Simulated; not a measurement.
# Fe wire along [110], 5 atoms a period: bands by functional and under strain

What gap, if any, does the Fe wire along [110], 5 atoms a period have, and how does it change with the functional and under strain?

Main program and level: unnamed code; DFT PBE, plane waves, PAW; relaxation of a wire's period, in the first sound run; inputs show where later runs differ.

**1. The starting structure**

The cell holds 5 atoms: 5 Fe. Its edges and angles: a = 9.630 Å, b = 10.802 Å, c = 4.002 Å, α = 90.0°, β = 90.0°, γ = 90.0°. Vacuum lies along a and b. The structure's axis is c.

**2. The relaxed wire**

Band widths follow the bond lengths, so the wire is relaxed first. The atoms and the third cell vector are free; the box across stays fixed as vacuum. Moments are seeded so that a magnetic state can form if it lies lower. A Fermi-Dirac smearing is set since the result may be a metal. The pressure printed is a third of the stress's trace over the whole box, vacuum included; only the stress along the axis is relaxed.

The input, input.yaml:

```yaml
crystal:
  lattice:
    - [9.63, 0.0, 0.0]
    - [0.0, 10.802, 0.0]
    - [0.0, 0.0, 4.0022243815]
  atoms:
    - { symbol: Fe, position: [0.5, 0.500010386, 0.0], spin: 2.4 }
    - { symbol: Fe, position: [0.353063344, 0.500010386, 0.5], spin: 2.4 }
    - { symbol: Fe, position: [0.5, 0.314756527, 0.5], spin: 2.4 }
    - { symbol: Fe, position: [0.5, 0.685264246, 0.5], spin: 2.4 }
    - { symbol: Fe, position: [0.646936656, 0.500010386, 0.5], spin: 2.4 }
magnetization:
  spin_polarized: true
kpoints:
  mp_grid: { grid: [1, 1, 20] }
scf:
  occupations: { method: fermi_dirac, width: 0.05 }
hamiltonian:
  xc: pbe
relax:
  cell: { fix: [a, b, alpha, beta, gamma] }
  max_steps: 60
```

On the command line:

```console
dft run input.yaml --threads 8 --pin off --max-ram 16384MiB --backend cpu --events-out ev --progress --plain --runs-dir out
```

Numbers of over 12 decimals in the logs are rounded to 6 here.

Output:

```text
Engine: dft, x86_64-unknown-linux-gnu
Pseudopotentials: kind: paw
Pseudopotential: Fe, paw, valence charge 16, recommended cutoff 420 eV (normal), Fe.paw
Functional definition: PBE
  parameter kappa = 0.804
  parameter beta = 0.066725
  exchange = pbe_x(kappa = kappa, mu = beta*pi^2/3)
  correlation = pbe_c(beta = beta)
Crystal: 5 atoms, lattice volume = 416.324 Å³
Basis set: ecut = 420 eV, 8137 PW (Γ), exchange–correlation on 144×150×54 points (8 copies of the dense FFT grid, shifted against one another)
Bands: 56, of which v1, the nominal top of the filled ones, is band 40 counted from 1 (39 counted from 0)
Symmetry: 8 space group operations
Space group: Pmmm (ITA 47), of the structure as read, at distance tolerance 7.5e-5 Å
Magnetic group: BNS 47.249 (UNI 347), of the structure as read, at distance tolerance 7.5e-5 Å
k-points: 11 of 20
Non-local potential: Fe, projectors of the file, l = 0: 3, l = 1: 2, l = 2: 3, l = 3: 1
PAW form: soft (Blöchl's): semilocal exchange-correlation on the pseudo side does not see the compensation charge
PAW one-centre angular grid: Fe, 590 points (default); XC on 64 Gauss nodes
Initial density: superposition of atomic densities (neutral atoms: chi_scale 0, normalization atom)
Starting moments: Σ|m| = 12 μB on 5 of 5 sites
Initial wavefunctions: pseudopotential atomic-orbital guess
Functional: x = pbe(κ = 0.804, μ = 0.219515), c = pbe(β = 0.066725)
SCF iter   1: F=—  HF=-22389.437899 eV  |F-HF|=—  |Δ(HF+E_count)|=         —  Δρ=3.54e-2 (↑3.54e-2 ↓2.64e-2)  dr2=1.57e1  dr2_m=2.84e0  M=13.743 μB ∫|m|=13.919 μB  β_m=0.30  ethr=3.10e-3  ⟨swp⟩=8.3  Hψ=5687  notcnv=0  defer=11
Mixer restart at iter 1: flushing history
preconditioner: auto → LDOS  [metal: Δε(μ)=0.018 eV  Ē_g=4.131 eV  σ=0.050 eV  W_gap=0.09  n_scr=70 (ndim 8)  ℏωp=11.5 eV  f_vac=0.641  D(μ)=8.79/eV (n_scr^D=52)]
spin=Collinear: LDOS preconditioning applied to the charge; magnetization (m = ρ↑ − ρ↓) channel mixes plain (no charge-response kernel on spin).
SCF iter   2: F=—  HF=-22389.000477 eV  |F-HF|=—  |Δ(HF+E_count)|=   4.37e-1  Δρ=2.93e-2 (↑2.93e-2 ↓2.21e-2)  dr2=4.54e0  dr2_m=2.24e0  M=14.501 μB ∫|m|=14.728 μB  β_m=0.53  ethr=3.10e-3  ⟨swp⟩=3.0  Hψ=2391  notcnv=0  defer=58
SCF iter   3: F=—  HF=-22392.183040 eV  |F-HF|=—  |Δ(HF+E_count)|=    3.18e0  Δρ=1.30e-2 (↑5.19e-3 ↓1.30e-2)  dr2=2.80e-1  dr2_m=2.58e-1  M=15.255 μB ∫|m|=15.707 μB  β_m=0.59  ethr=3.10e-3  ⟨swp⟩=3.6  Hψ=2371  notcnv=0  defer=55
SCF iter   4: F=—  HF=-22392.389030 eV  |F-HF|=—  |Δ(HF+E_count)|=         —  Δρ=9.07e-3 (↑9.07e-3 ↓4.15e-3)  dr2=9.50e-2  dr2_m=1.56e-1  M=15.465 μB ∫|m|=16.005 μB  β_m=0.59  ethr=3.50e-4  ⟨swp⟩=3.1  Hψ=2511  notcnv=0  defer=77
SCF iter   5: F=—  HF=-22392.422016 eV  |F-HF|=—  |Δ(HF+E_count)|=   3.30e-2  Δρ=1.40e-3 (↑1.40e-3 ↓1.28e-3)  dr2=4.08e-3  dr2_m=5.62e-3  M=15.454 μB ∫|m|=16.087 μB  β_m=0.70  ethr=1.19e-4  ⟨swp⟩=2.5  Hψ=2244  notcnv=0  defer=77
SCF iter   6: F=—  HF=-22392.427440 eV  |F-HF|=—  |Δ(HF+E_count)|=   5.42e-3  Δρ=4.90e-4 (↑4.16e-4 ↓4.90e-4)  dr2=1.44e-3  dr2_m=5.84e-4  M=15.471 μB ∫|m|=16.137 μB  β_m=0.80  ethr=5.10e-6  ⟨swp⟩=2.0  Hψ=2042  notcnv=0  defer=81
SCF iter   7: F=—  HF=-22392.428558 eV  |F-HF|=—  |Δ(HF+E_count)|=   1.12e-3  Δρ=2.84e-4 (↑2.09e-4 ↓2.84e-4)  dr2=4.53e-4  dr2_m=8.59e-5  M=15.476 μB ∫|m|=16.152 μB  β_m=0.70  ethr=1.79e-6  ⟨swp⟩=2.0  Hψ=1933  notcnv=0  defer=81
SCF iter   8: F=—  HF=-22392.428551 eV  |F-HF|=—  |Δ(HF+E_count)|=   7.03e-6  Δρ=1.38e-4 (↑1.26e-4 ↓1.38e-4)  dr2=3.33e-5  dr2_m=5.52e-5  M=15.477 μB ∫|m|=16.155 μB  β_m=0.85  ethr=5.66e-7  ⟨swp⟩=2.0  Hψ=1844  notcnv=0  defer=81
SCF iter   9: F=—  HF=-22392.428570 eV  |F-HF|=—  |Δ(HF+E_count)|=   1.94e-5  Δρ=5.69e-5 (↑4.12e-5 ↓5.69e-5)  dr2=2.26e-5  dr2_m=3.35e-6  M=15.478 μB ∫|m|=16.158 μB  β_m=0.79  ethr=4.16e-8  ⟨swp⟩=2.0  Hψ=1816  notcnv=0  defer=81
SCF iter  10: F=—  HF=-22392.428569 eV  |F-HF|=—  |Δ(HF+E_count)|=   1.03e-6  Δρ=3.39e-5 (↑3.39e-5 ↓2.73e-5)  dr2=5.22e-6  dr2_m=1.75e-6  M=15.478 μB ∫|m|=16.159 μB  β_m=0.85  ethr=2.82e-8  ⟨swp⟩=2.5  Hψ=2033  notcnv=0  defer=81
SCF iter  11: F=—  HF=-22392.428571 eV  |F-HF|=—  |Δ(HF+E_count)|=   1.76e-6  Δρ=1.35e-5 (↑4.16e-6 ↓1.35e-5)  dr2=3.39e-7  dr2_m=2.81e-7  M=15.478 μB ∫|m|=16.159 μB  β_m=0.92  ethr=6.52e-9  ⟨swp⟩=2.5  Hψ=2074  notcnv=0  defer=81
SCF iter  12: F=—  HF=-22392.428571 eV  |F-HF|=—  |Δ(HF+E_count)|=   3.27e-7  Δρ=5.89e-6 (↑5.89e-6 ↓3.12e-6)  dr2=1.81e-7  dr2_m=2.20e-8  M=15.478 μB ∫|m|=16.159 μB  β_m=0.82  ethr=4.23e-10  ⟨swp⟩=2.0  Hψ=2137  notcnv=0  defer=81
SCF iter  13: F=—  HF=-22392.428571 eV  |F-HF|=—  |Δ(HF+E_count)|=   5.08e-8  Δρ=2.27e-6 (↑1.38e-6 ↓2.27e-6)  dr2=2.13e-8  dr2_m=6.76e-9  M=15.478 μB ∫|m|=16.159 μB  β_m=0.86  ethr=2.26e-10  ⟨swp⟩=2.0  Hψ=1816  notcnv=0  defer=81
SCF iter  14: F=-22392.428571 eV  HF=-22392.428571 eV  |F-HF|=2.44e-8  |Δ(HF+E_count)|=   1.10e-8  Δρ=1.54e-6 (↑1.15e-6 ↓1.54e-6)  dr2=2.52e-8  dr2_m=7.76e-10  M=15.478 μB ∫|m|=16.159 μB  ethr=2.66e-11  ⟨swp⟩=2.0  Hψ=3596  notcnv=0
SCF 1 converged in 14 iterations: F = -22392.428571 eV  dr2 = 2.52e-8
  greatest PAW one-centre occupation: 1.004 electrons in one spin orbital (limit 2), on the Fe atom at site 3 (counted from 0), in its partial waves of l = 1
relax step   1: F+E_penalty+E_count = -22392.42857094 eV  Δ(F+E_penalty+E_count) = +0.000e0 eV  max|allowed force component| = 2.097e0 eV/Å  Δτ_max = 0.0000 Å  P = -2.437 GPa  Ω = 416.324 Å³  fix = [a, b, alpha, beta, gamma]  reactions: a -1.036, b -3.134 GPa  (14 SCF iters, dr2 threshold 1.00e-7 eV, accepted)
Crystal: 5 atoms, lattice volume = 396.330 Å³
Basis set: ecut = 420 eV, 7733 PW (Γ), exchange–correlation on 144×150×54 points (8 copies of the dense FFT grid, shifted against one another)
Initial density: handed on by an earlier stage of this run
Starting moments: Σ|m| = 12 μB on 5 of 5 sites; this step starts from the density that it was given
Initial wavefunctions: those handed on with the density
iter 1 solved again at ethr=6.49e-4 eV; its pass at ethr=3.10e-3 eV (dr2=5.19e-1 eV) is discarded
SCF iter   1: F=—  HF=-22392.899222 eV  |F-HF|=—  |Δ(HF+E_count)|=         —  Δρ=1.66e-2 (↑1.35e-2 ↓1.66e-2)  dr2=5.26e-1  dr2_m=7.30e-1  M=15.100 μB ∫|m|=15.702 μB  β_m=0.30  ethr=6.49e-4  ⟨swp⟩=1.4  Hψ=6417  notcnv=0
preconditioner: auto → LDOS  [metal: Δε(μ)=0.091 eV  Ē_g=4.451 eV  σ=0.050 eV  W_gap=0.42  n_scr=58 (ndim 8)  ℏωp=11.8 eV  f_vac=0.679  D(μ)=2.85/eV (n_scr^D=8)]
spin=Collinear: LDOS preconditioning applied to the charge; magnetization (m = ρ↑ − ρ↓) channel mixes plain (no charge-response kernel on spin).
[...]
relax step  12: F+E_penalty+E_count = -22394.20974615 eV  Δ(F+E_penalty+E_count) = -7.339e-5 eV  max|allowed force component| = 8.278e-3 eV/Å  Δτ_max = 0.0025 Å  P = -0.054 GPa  Ω = 273.868 Å³  energy of the carried Pulay correction = +1.437e-2 eV  fix = [a, b, alpha, beta, gamma]  reactions: a -0.108, b -0.047 GPa  (9 SCF iters, dr2 threshold 3.83e-8 eV, accepted)
Basis set: ecut = 420 eV, 5397 PW (Γ), exchange–correlation on 144×150×36 points (8 copies of the dense FFT grid, shifted against one another)
Initial wavefunctions: pseudopotential atomic-orbital guess (no wavefunctions were taken with the density)
iter 1 solved again at ethr=6.16e-6 eV; its pass at ethr=3.10e-3 eV (dr2=4.93e-3 eV) is discarded
SCF iter   1: F=—  HF=-22394.199356 eV  |F-HF|=—  |Δ(HF+E_count)|=         —  Δρ=3.25e-4 (↑3.14e-4 ↓3.25e-4)  dr2=8.65e-4  dr2_m=2.61e-5  M=14.997 μB ∫|m|=15.401 μB  β_m=0.65  ethr=6.16e-6  ⟨swp⟩=3.0  Hψ=8192  notcnv=0
preconditioner: auto → LDOS  [metal: Δε(μ)=0.026 eV  Ē_g=4.878 eV  σ=0.050 eV  W_gap=0.13  n_scr=20 (ndim 8)  ℏωp=14.2 eV  f_vac=0.624  D(μ)=8.54/eV (n_scr^D=46)]
spin=Collinear: LDOS preconditioning applied to the charge; magnetization (m = ρ↑ − ρ↓) channel mixes plain (no charge-response kernel on spin).
SCF iter   2: F=—  HF=-22394.199411 eV  |F-HF|=—  |Δ(HF+E_count)|=   5.51e-5  Δρ=1.93e-4 (↑1.93e-4 ↓1.18e-4)  dr2=3.50e-4  dr2_m=9.45e-6  M=14.992 μB ∫|m|=15.397 μB  β_m=0.58  ethr=1.08e-6  ⟨swp⟩=2.0  Hψ=1453  notcnv=0
SCF iter   3: F=—  HF=-22394.199401 eV  |F-HF|=—  |Δ(HF+E_count)|=   9.96e-6  Δρ=8.25e-5 (↑8.25e-5 ↓6.50e-5)  dr2=4.42e-5  dr2_m=6.74e-6  M=14.987 μB ∫|m|=15.392 μB  β_m=0.67  ethr=4.37e-7  ⟨swp⟩=1.2  Hψ=1240  notcnv=0
SCF iter   4: F=—  HF=-22394.199423 eV  |F-HF|=—  |Δ(HF+E_count)|=   2.22e-5  Δρ=4.35e-5 (↑4.35e-5 ↓2.12e-5)  dr2=1.28e-5  dr2_m=1.14e-6  M=14.986 μB ∫|m|=15.391 μB  β_m=0.66  ethr=5.53e-8  ⟨swp⟩=2.0  Hψ=1954  notcnv=0
SCF iter   5: F=—  HF=-22394.199426 eV  |F-HF|=—  |Δ(HF+E_count)|=   2.72e-6  Δρ=2.98e-5 (↑2.98e-5 ↓1.31e-5)  dr2=3.15e-6  dr2_m=3.99e-7  M=14.985 μB ∫|m|=15.390 μB  β_m=0.56  ethr=1.60e-8  ⟨swp⟩=2.1  Hψ=2251  notcnv=0
SCF iter   6: F=—  HF=-22394.199426 eV  |F-HF|=—  |Δ(HF+E_count)|=   4.15e-7  Δρ=1.38e-5 (↑1.38e-5 ↓6.44e-6)  dr2=3.02e-7  dr2_m=2.25e-7  M=14.985 μB ∫|m|=15.390 μB  β_m=0.78  ethr=3.93e-9  ⟨swp⟩=2.0  Hψ=1656  notcnv=0
SCF iter   7: F=—  HF=-22394.199426 eV  |F-HF|=—  |Δ(HF+E_count)|=   4.29e-7  Δρ=6.22e-6 (↑6.22e-6 ↓4.15e-6)  dr2=1.84e-7  dr2_m=7.51e-9  M=14.985 μB ∫|m|=15.390 μB  β_m=0.69  ethr=3.77e-10  ⟨swp⟩=2.5  Hψ=1941  notcnv=0
SCF iter   8: F=—  HF=-22394.199426 eV  |F-HF|=—  |Δ(HF+E_count)|=   7.72e-8  Δρ=1.90e-6 (↑1.90e-6 ↓1.02e-6)  dr2=8.93e-9  dr2_m=2.54e-9  M=14.985 μB ∫|m|=15.390 μB  β_m=0.65  ethr=2.30e-10  ⟨swp⟩=2.0  Hψ=1690  notcnv=0
SCF iter   9: F=—  HF=-22394.199426 eV  |F-HF|=—  |Δ(HF+E_count)|=   4.37e-9  Δρ=5.66e-7 (↑4.72e-7 ↓5.66e-7)  dr2=6.54e-10  dr2_m=4.19e-10  M=14.985 μB ∫|m|=15.390 μB  β_m=0.83  ethr=1.12e-11  ⟨swp⟩=2.2  Hψ=1806  notcnv=0
SCF iter  10: F=—  HF=-22394.199426 eV  |F-HF|=—  |Δ(HF+E_count)|=   1.26e-7  Δρ=3.83e-7 (↑3.83e-7 ↓2.68e-7)  dr2=4.40e-10  dr2_m=1.15e-10  M=14.985 μB ∫|m|=15.390 μB  β_m=0.82  ethr=1.00e-12  ⟨swp⟩=3.0  Hψ=2269  notcnv=0
SCF iter  11: F=—  HF=-22394.199426 eV  |F-HF|=—  |Δ(HF+E_count)|=  2.04e-10  Δρ=1.70e-7 (↑1.70e-7 ↓1.66e-7)  dr2=1.30e-10  dr2_m=3.44e-11  M=14.985 μB ∫|m|=15.390 μB  β_m=0.79  ethr=1.00e-12  ⟨swp⟩=2.4  Hψ=1957  notcnv=0
SCF iter  12: F=—  HF=-22394.199426 eV  |F-HF|=—  |Δ(HF+E_count)|=  7.64e-11  Δρ=1.07e-7 (↑1.07e-7 ↓3.16e-8)  dr2=2.53e-11  dr2_m=8.35e-12  M=14.985 μB ∫|m|=15.390 μB  β_m=0.72  ethr=1.00e-12  ⟨swp⟩=1.9  Hψ=1490  notcnv=0
SCF iter  13: F=-22394.199426 eV  HF=-22394.199426 eV  |F-HF|=3.64e-12  |Δ(HF+E_count)|=  3.64e-12  Δρ=4.63e-8 (↑4.63e-8 ↓3.89e-8)  dr2=1.55e-11  dr2_m=4.64e-13  M=14.985 μB ∫|m|=15.390 μB  ethr=1.00e-12  ⟨swp⟩=3.1  Hψ=3876  notcnv=0
SCF 13 converged in 13 iterations: F = -22394.199426 eV  dr2 = 1.55e-11
  greatest PAW one-centre occupation: 1.003 electrons in one spin orbital (limit 2), on the Fe atom at site 3 (counted from 0), in its partial waves of l = 1
relax step  13: F+E_penalty+E_count = -22394.19942582 eV  Δ(F+E_penalty+E_count) = +1.032e-2 eV  max|allowed force component| = 6.528e-3 eV/Å  Δτ_max = 0.0000 Å  P = -0.054 GPa  Ω = 273.868 Å³  fix = [a, b, alpha, beta, gamma]  reactions: a -0.100, b -0.040 GPa  stress off target by 2.10e-2 GPa on what of the cell is left free  SCF on the basis re-selected at this cell (its energy is not comparable with the rows above)  (13 SCF iters)
basis re-selected at this cell: Δ(F+E_penalty+E_count) = +1.032e-2 eV, ΔP = +0.000 GPa vs the last step (what re-selecting the basis moved, of the pressure what is left beyond the Pulay correction that the steps carried, after the strain that the cell walked since its last selection, with what the two solves' SCF thresholds leave and, on support functions, any second-order correction that the steps lacked; it is no measure of the basis error at this ecutwfc). The dense FFT grid was sized anew with the basis: this SCF ran on 72×75×18 points, the steps before it on 72×75×27, so part of this shift can come from that change (see relax.cell in the input reference). [rest of the remark cut]
SCF converged after 13 iterations
Magnetization: 14.9849 μB (47.4924 up, 32.5076 down)
Absolute magnetization: 15.3904 μB (∫|ρ↑−ρ↓|, with the PAW one-centre terms)
Spin contamination: 0.2186 ħ² per cell (⟨S²⟩ above its minimum at these occupations)
Per-site moments (μB) at R_I (Å): [(2.148807, 0.964947), (2.944021, 0.966753), (2.929248, 0.964947), (2.929248, 0.964947), (2.944021, 0.966753)]
Free energy (F): -22394.199426 eV
Harris-Foulkes:  -22394.199426 eV  (|F-HF|=3.64e-12)
Internal energy: -22394.125785 eV  (E = F + TS)
E sigma→0 (E₀):  -22394.162606 eV
Entropy (-TS):   -0.073640 eV (-14.728 meV/atom)
Fermi energy:    0.992604 eV
--- Per-component energies (eV) ---
  E_band       = -2469.854248
  E_kinetic    = 1738.109508
  E_local      = -42263.547079  (includes V_loc(G=0)·N_el)
  E_nonlocal   = 1124.897891
  E_hartree    = 19600.620874
  E_xc         = -575.442806
  E_vxc        = -739.775916  (∫ρ·V_xc dr)
  E_paw        = -6853.112002  (= ΣΔE_a)
  E_vpaw       = -1530.784465  (= ΣTr[D̂ρ^β])
  E_aug_tail   = 0.004292  (compensation charges beyond the density's cutoff)
  E_ewald      = 4834.343537
  E_smearing   = -0.073640  (= −TS)
  E_closure    = 0.000000  (closes the sum)
  Σ components = -22394.199426   (vs F -22394.199426, Δ=0.00e0)
--- Forces (eV/Å), atoms counted from 1 ---
  atom   1  Fe     0.00000000     0.00000000     0.00000000
  atom   2  Fe     0.00499798    -0.00000000    -0.00000000
  atom   3  Fe     0.00000000     0.00652836     0.00000000
  atom   4  Fe    -0.00000000    -0.00652836    -0.00000000
  atom   5  Fe    -0.00499798     0.00000000     0.00000000
  max |Σ_I F_I| component: 1.01e-18 eV/Å
--- Stress (GPa, compression-positive) ---
       -0.100281       0.000000       0.000000
        0.000000      -0.039694       0.000000
        0.000000       0.000000      -0.020996
  P = ⅓ Tr σ = -0.0537 GPa (-0.537 kbar)
--- Relaxed structure (12 steps of the walk, 12 accepted, 1 SCFs on fresh bases) ---
  F+E_penalty+E_count = -22394.19942582 eV   max|allowed force component| = 6.528e-3 eV/Å   (the final SCF, on the basis selected at the relaxed cell)
  cell:  # Å, volume = 273.8682 Å³
    - [9.63, 0, 0]
    - [0, 10.802, 0]
    - [0, 0, 2.632760]
  atoms:
    - { symbol: Fe, position: [0.5, 0.5000103862, 0] }
    - { symbol: Fe, position: [0.298648, 0.5000103862, 0.5] }
    - { symbol: Fe, position: [0.5, 0.320995, 0.5] }
    - { symbol: Fe, position: [0.5, 0.679026, 0.5] }
    - { symbol: Fe, position: [0.701352, 0.5000103862, 0.5] }
```

Elapsed: 63 s, on 8 threads of Intel Xeon Platinum 8375C at 2.90GHz (Ice Lake), shared host; peak memory 1.5 GiB; 7.6 min of CPU time.

Relaxation path:

| step | energy less that of the first step (eV) | largest force component (eV/Å) | pressure (GPa) | volume (Å³) |
| --- | --- | --- | --- | --- |
| 1 | 0.0000 | 2.0971 | -2.44 | 416.32 |
| 2 | -0.8550 | 0.6731 | -1.25 | 396.33 |
| 3 | -1.1398 | 0.4700 | -0.04 | 376.00 |
| 4 | -1.3312 | 0.6932 | 0.51 | 355.18 |
| 5 | -1.4929 | 0.4298 | 0.38 | 334.89 |
| 6 | -1.5416 | 0.3484 | 0.45 | 320.65 |
| 7 | -1.5824 | 0.1297 | 0.10 | 310.30 |
| 8 | -1.7029 | 0.1653 | -0.12 | 289.75 |
| 9 | -1.7689 | 0.1418 | 0.40 | 269.26 |
| 10 | -1.7719 | 0.1183 | -0.30 | 277.93 |
| 11 | -1.7811 | 0.0248 | 0.01 | 273.62 |
| 12 | -1.7812 | 0.0083 | -0.05 | 273.87 |
| 13* | -1.7709 | 0.0065 | -0.05 | 273.87 |

Relaxation steps marked * repeat the geometry before them on a plane-wave basis chosen anew for their cell, so energy and pressure can jump there.

Forces are held to the 8 operations that the run works with; a distortion that breaks them can't arise in this run.

| cell as run | before | after | change |
| --- | --- | --- | --- |
| c (Å) | 4.002 | 2.633 | -34.2 % |

The atoms that moved most (Å, along periodic axes as changes of fractional coordinates times the final cell, across vacuum about the mean position):

| atom | dx | dy | dz | length |
| --- | --- | --- | --- | --- |
| Fe2 | -0.524 | 0.000 | 0.000 | 0.524 |
| Fe5 | 0.524 | 0.000 | 0.000 | 0.524 |
| Fe4 | 0.000 | -0.067 | 0.000 | 0.067 |
| Fe3 | 0.000 | 0.067 | 0.000 | 0.067 |

Final coordinates:

```xyz
5
Lattice="9.6300 0.0000 0.0000 0.0000 10.8020 0.0000 0.0000 0.0000 2.6328" Properties=species:S:1:pos:R:3
Fe    4.8150    5.4011    0.0000
Fe    2.8760    5.4011    1.3164
Fe    4.8150    3.4674    1.3164
Fe    4.8150    7.3348    1.3164
Fe    6.7540    5.4011    1.3164
```

Numbers from this step:

```
energy at zero smearing    : -22394.1626 eV
total moment               : 14.98 μB
absolute moment            : 15.39 μB
cell length along the wire : 2.633 Å
```

Site moment by atom:

| atom | site moment (μB) |
| --- | --- |
| Fe1 | 2.15 |
| Fe2 | 2.94 |
| Fe3 | 2.93 |
| Fe4 | 2.93 |
| Fe5 | 2.94 |

The cell's length comes to 2.633 Å with an absolute moment of 15.39 μB a cell. That is -34 % against the start, more than a small adjustment. 6 contacts a cell pass between under 1.1 and over 1.27 times the sum of covalent radii, so the wire has rearranged from the shape that names it.

(Continued in part 2 of 3.)

[Logs are printed without paths, hosts, clocks, repeated set-up lines and the standing remarks that a program may print on its own settings, such as how far it seeks lower states.]

[Hosts, paths, dates, database ids (printed as entryN), source tags and the programs' standing remarks are cut or masked in the printed files.]
